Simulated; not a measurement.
# SnO (model cell, started as layered BN type), mode at q = (0, -0.5, 0) of 276.7i cm⁻¹, pattern of space group no. 62: energy from the parent against largest atomic shift, fitted and tested on a withheld row

System: SnO (model cell, started as layered BN type), mode at q = (0, -0.5, 0) of 276.7i cm⁻¹, pattern of space group no. 62, 4 Sn and 4 O in the cell. Cell as run: a = 4.173, b = 5.235, c = 7.228 Å, angles 90.0, 90.0, 90.0°, 8 atoms. From the study “SnO (model cell, started as layered BN type): following an unstable mode”.

Method: DFT PBE, scalar-relativistic, plane waves, PAW. Settings shared by all rows: cutoff 420 eV. Each path keeps the symmetry of its pattern, so a lower phase may lie along a pattern not tried. The q mesh stands for a supercell only 8.3 Å across, so branches between the solved wavevectors are rough. Spin-orbit coupling is left out, which can matter for the heavy elements here. The starting cell was built on a prototype and not taken from a measurement, so the phase need not exist.

Computed values, one withheld:

```
largest atomic shift (Å)  energy from the parent (meV/atom)
                       0                                0.0
                    0.04                               -1.9
                    0.08                               -7.4
                    0.14                              -21.8
                    0.22                              -49.8
                    0.32                              -90.3
                    0.45                                  ?
                     0.6                              -73.8
```

Q: Fit the rows given and predict the energy from the parent at largest atomic shift = 0.45 Å.

**Law.** Measured from the parent, where it is zero, the energy is expanded in even powers of the amplitude, as for a mode whose two signs are alike. In symbols, E = c2 u² + c4 u⁴ + c6 u⁶, with energy from the parent in meV/atom.

**Fit.** Least squares on 6 rows gives c2 = -1164.7, c4 = 2802.17 and c6 = -378.719.

```csv
largest atomic shift (Å),computed,fit,computed − fit
0.04,-1.9,-1.86,-0.04
0.08,-7.4,-7.34,-0.06
0.14,-21.8,-21.75,-0.05
0.22,-49.8,-49.85,0.05
0.32,-90.3,-90.29,-0.01
0.6,-73.8,-73.80,0.00
```

The quadratic term is negative, so the parent is unstable along this mode; the fit's minimum lies at u = 0.466 Å, 125 meV/atom down.

**Prediction.** At largest atomic shift = 0.45 Å the law predicts -124.09 meV/atom. The computed value is -125.6 meV/atom, 1.51 below the prediction (1.2 % of it). The row lies between fitted rows, so this is an interpolation. The miss is 36 times the rms residual of the fit, 0.04.

So the prediction fails: the law follows the fitted rows but not this one.

Measured cost of this study's runs, whether or not they are used above (PBE, SnO, cutoff 420 eV), all on 4 threads of Arm Neoverse V2, shared host:

| run | atoms | k-mesh | q-mesh | runs | wall time |
| --- | --- | --- | --- | --- | --- |
| SCF | 4 | 6×6×4 | – | 1 | 0.63 s |
| cell relaxation | 4 | 9×9×6 | – | 1 | 10 s |
| SCF | 4 | 9×9×6 | – | 1 | 35 s |
| cell relaxation | 4 | 10×10×6 | – | 2 | 7.2 to 58 s each |
| DFPT phonons | 4 | 10×10×6 | 2×2×2 | 1 | 2 min |
| SCF | 4 | 10×10×6 | – | 8 | 1.7 to 2.3 s each |
| cell relaxation | 4 | 9×9×4 | – | 1 | 5.3 s |
| DFPT phonons and Raman tensors | 4 | 9×9×4 | – | 1 | 14 min |
| SCF | 8 | 6×6×4 | – | 8 | 5.2 to 5.8 s each |

[Logs are printed without paths, hosts, clocks, repeated set-up lines and the standing remarks that a program may print on its own settings, such as how far it seeks lower states.]

[Hosts, paths, dates, database ids (printed as entryN), source tags and the programs' standing remarks are cut or masked in the printed files.]
